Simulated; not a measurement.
# Bi3AsTe4 (Bi on 75 % of the As sites, one arrangement): spectral function in the small cell's zone, part 2 of 2

Aim: the bands of Bi3AsTe4 (Bi on 75 % of the As sites, one arrangement) unfolded onto the small cell's zone, to see what the second element does to them. Spin–orbit coupling is left out of the bands unless a step names it.

DFT, r2SCAN, plane-wave PAW, default files, scalar-relativistic.

So far: Set-up; Relaxing the atoms; Unfolding onto the small cell.

The structure was built from a prototype and need not be the compound's stable phase.

### 3. Unfolding onto the small cell (continued)

How the area divides among the shells (%):

| shell | 21.2 eV | 150 eV | 600 eV | 1486.7 eV | 9251.7 eV |
| --- | --- | --- | --- | --- | --- |
| Te 5s | 0.2 | 8.4 | 7.2 | 4.8 | 9.9 |
| Te 5p | 57.4 | 6.8 | 10.6 | 7.5 | 7.7 |
| As 4s | 0.0 | 2.8 | 2.1 | 1.4 | 2.0 |
| As 4p | 10.5 | 2.0 | 2.5 | 1.2 | 0.5 |
| Bi 6s | 2.7 | 2.4 | 3.0 | 2.4 | 7.1 |
| Bi 6p | 29.2 | 2.0 | 2.3 | 2.2 | 5.5 |
| Bi 5d | 0.0 | 75.6 | 72.4 | 80.5 | 67.2 |

Cross sections used, in Mb an electron:

| shell | 21.2 eV | 150 eV | 600 eV | 1486.7 eV | 9251.7 eV |
| --- | --- | --- | --- | --- | --- |
| Te 5s | 0.034 | 0.027 | 0.0039 | 8.4e-4 | 2.5e-5 |
| Te 5p | 1.4 | 0.013 | 0.0028 | 6.2e-4 | 9.8e-6 |
| As 4s | 0.0061 | 0.034 | 0.0044 | 9.1e-4 | 2.0e-5 |
| As 4p | 1.3 | 0.017 | 0.0032 | 5.2e-4 | 3.5e-6 |
| Bi 6s | 0.44 | 0.011 | 0.0022 | 5.5e-4 | 2.3e-5 |
| Bi 6p | 1.4 | 0.0081 | 0.0013 | 3.6e-4 | 1.3e-5 |
| Bi 5d | - | 0.062 | 0.013 | 0.0041 | 4.9e-5 |

States with weight above 0.08 nearest the zero at Γ of the zone, within the window kept, -8.9 to 3.5 eV (levels that the program groups as degenerate share a row):

| E (eV) | weight, total |
| --- | --- |
| -8.02 | 0.98 |
| -2.79 | 2.91 |
| 2.13 | 2.67 |

States with weight above 0.08 nearest the zero at X of the zone, within the window kept, -8.9 to 3.5 eV (levels that the program groups as degenerate share a row):

| E (eV) | weight, total |
| --- | --- |
| -6.19 | 1.00 |
| -4.46 | 1.00 |
| -4.32 | 0.98 |
| 2.13 | 0.11 |
| 2.52 | 0.99 |

States with weight above 0.08 nearest the zero at U of the zone, within the window kept, -8.9 to 3.5 eV (levels that the program groups as degenerate share a row):

| E (eV) | weight, total |
| --- | --- |
| -5.80 | 0.96 |
| -3.85 | 0.97 |
| -3.68 | 0.98 |
| 1.54 | 0.09 |
| 1.59 | 0.13 |
| 2.15 | 0.83 |
| 2.33 | 0.86 |

States with weight above 0.08 nearest the zero at K of the zone, within the window kept, -8.9 to 3.5 eV (levels that the program groups as degenerate share a row):

| E (eV) | weight, total |
| --- | --- |
| -5.80 | 0.96 |
| -3.85 | 0.97 |
| -3.68 | 0.98 |
| 1.54 | 0.09 |
| 1.59 | 0.13 |
| 2.15 | 0.83 |
| 2.33 | 0.86 |

The largest force component on a free atom is 0.000 eV/Å, so the atoms are at rest for these settings too. At the Fermi level the DOS is 8.65 states/eV a cell, and on the broadened curves Bi 6p holds 57 % of the total there.

### 4. Another try

In this try the input is made faulty on purpose, to show what that does.

This step: DFT, r2SCAN, plane-wave PAW, default files, scalar-relativistic; changed: scf.max_iter = 5.

File input.yaml:

```yaml
crystal:
  lattice:
    - [0.0, -6.3363335, -6.3363335]
    - [6.3363335, 6.3363335, 0.0]
    - [6.3363335, 0.0, 6.3363335]
  atoms:
    - { symbol: Te, position: [0.25, 0.25, 0.25] }
    - { symbol: Te, position: [0.25, 0.75, 0.25] }
    - { symbol: Te, position: [0.25, 0.25, 0.75] }
    - { symbol: Te, position: [0.25, 0.75, 0.75] }
    - { symbol: Te, position: [0.75, 0.25, 0.25] }
    - { symbol: Te, position: [0.75, 0.75, 0.25] }
    - { symbol: Te, position: [0.75, 0.25, 0.75] }
    - { symbol: Te, position: [0.75, 0.75, 0.75] }
    - { symbol: As, position: [0.5, 0.0, 0.0] }
    - { symbol: Bi, position: [0.5, 0.5, 0.0] }
    - { symbol: Bi, position: [0.5, 0.0, 0.5] }
    - { symbol: Bi, position: [0.5, 0.5, 0.5] }
    - { symbol: Bi, position: [0.0, 0.0, 0.0] }
    - { symbol: Bi, position: [0.0, 0.5, 0.0] }
    - { symbol: Bi, position: [0.0, 0.0, 0.5] }
    - { symbol: As, position: [0.0, 0.5, 0.5] }
kpoints:
  mp_grid: { grid: [4, 4, 4] }
scf:
  occupations: { method: fermi_dirac, width: 0.05 }
  n_extra_bands: 25
  max_iter: 5
hamiltonian:
  xc: r2scan
  pseudopotentials: { kind: paw }
output:
  forces: true
  stress: true
  eigenstates:
    kpoints:
      - [0.0, 0.0, 0.0]
      - [-0.25, 0.25, 0.0]
      - [-0.5, 0.5, 0.0]
      - [0.25, -0.25, 0.0]
      - [-0.125, 0.125, 0.25]
      - [-0.25, 0.25, 0.5]
      # [... 9 more points ...]
      - [0.0, -0.5, 0.5]
      - [0.0, 0.25, 0.25]
    e_range: [-9.0, 4.0]
    unfold: { supercell_matrix: [[-2, 0, 0], [0, 0, 2], [0, 2, 0]] }
```

Launch:

```console
dft run input.yaml --threads 4 --pin off --max-ram 14336MiB --backend cpu --events-out ev --progress --plain --runs-dir out
```

Elapsed: 20 s, on 4 threads of Arm Neoverse V1, shared host; peak memory 3.4 GiB.

Residual by cycle:

cycle, log10 residual and a bar from the least value:
```
        1       -1.2 ##############################
        2       -1.9 #########################
        3       -2.9 ##################
        4       -3.9 ###########
        5       -5.3
```

After 5 cycles the residual stands at 4.5e-6. The cap of 5 cycles in the input ended the loop.

The program's message: “Error: did not converge after 5 iterations: dr2 = 4.47e-6 (threshold 1.00e-7), under the density mixer `msr1`, which `scf.mixing.algorithm: auto` chose by the deck's other keys (type `scf.mixing.algor …”

The fault put into the input: too few SCF iterations (scf.max_iter = 5).

### 5. Outcome

```yaml
least_gap_of_the_main_run_on_its_meshes_and_path: under 0.05 eV or none
weight_of_the_stored_levels_near_the_edges_6_ev_each_way_at_most_held_by_levels_of_under_half_a_state: 22 %, in 7.1 levels a point
strongest_listed_peak_within_13_ev_of_the_zero_at_1486p7_ev: 3.8 eV binding, mostly Te 5p
strongest_listed_peak_within_13_ev_of_the_zero_at_21p2_ev: 3.8 eV binding, mostly Te 5p
```

What this shows: In Bi3AsTe4 (Bi on 75 % of the As sites, one arrangement), 69 % of the unfolded weight of the stored levels near the edges (6 eV each way at most) lies in levels of weight 0.8 or more, which follow one band of the small cell, and 22 % in levels under 0.5; close or degenerate levels can share a band's weight without a visible splitting, and the cell has no clear gap on its mesh. At 21.2 eV the valence spectrum has its highest listed peaks within 10.8 eV at 2.2 eV (Te 5p), 2.5 eV (Te 5p), 3.2 eV (Te 5p), 3.8 eV (Te 5p) and 4.2 eV (Te 5p). At 1486.7 eV the valence spectrum has its highest listed peaks within 25.4 eV at 2.2 eV (Te 5p), 2.5 eV (Te 5p), 3.2 eV (Te 5p), 3.8 eV (Te 5p) and 24.1 eV (Bi 5d). The shell named is the one with most of the intensity, cross sections included, not always the one with most states there. Semilocal functionals put filled localised shells such as Bi 5d too near the top of the filled states. Runs of this task that aren't shown: a run on the same cell and settings as one shown. Spin–orbit coupling is left out, which matters for the heavy atoms here. Point labels of the unfolded spectra are those of the small cell's ideal zone; band tables of other cells use their own zones, and a strained cell shifts the points a little. One cell of 16 atoms and one direction of each star were sampled; over many such cells the split levels would merge into broadened bands.

[Logs are printed without paths, hosts, clocks, repeated set-up lines and the standing remarks that a program may print on its own settings, such as how far it seeks lower states.]

[Hosts, paths, dates, database ids (printed as entryN), source tags and the programs' standing remarks are cut or masked in the printed files.]

[Maps of the electrostatic potential energy from the program leave out the sawtooth potential of an applied field or a dipole correction, so their vacuum need not be flat; work functions include it.]
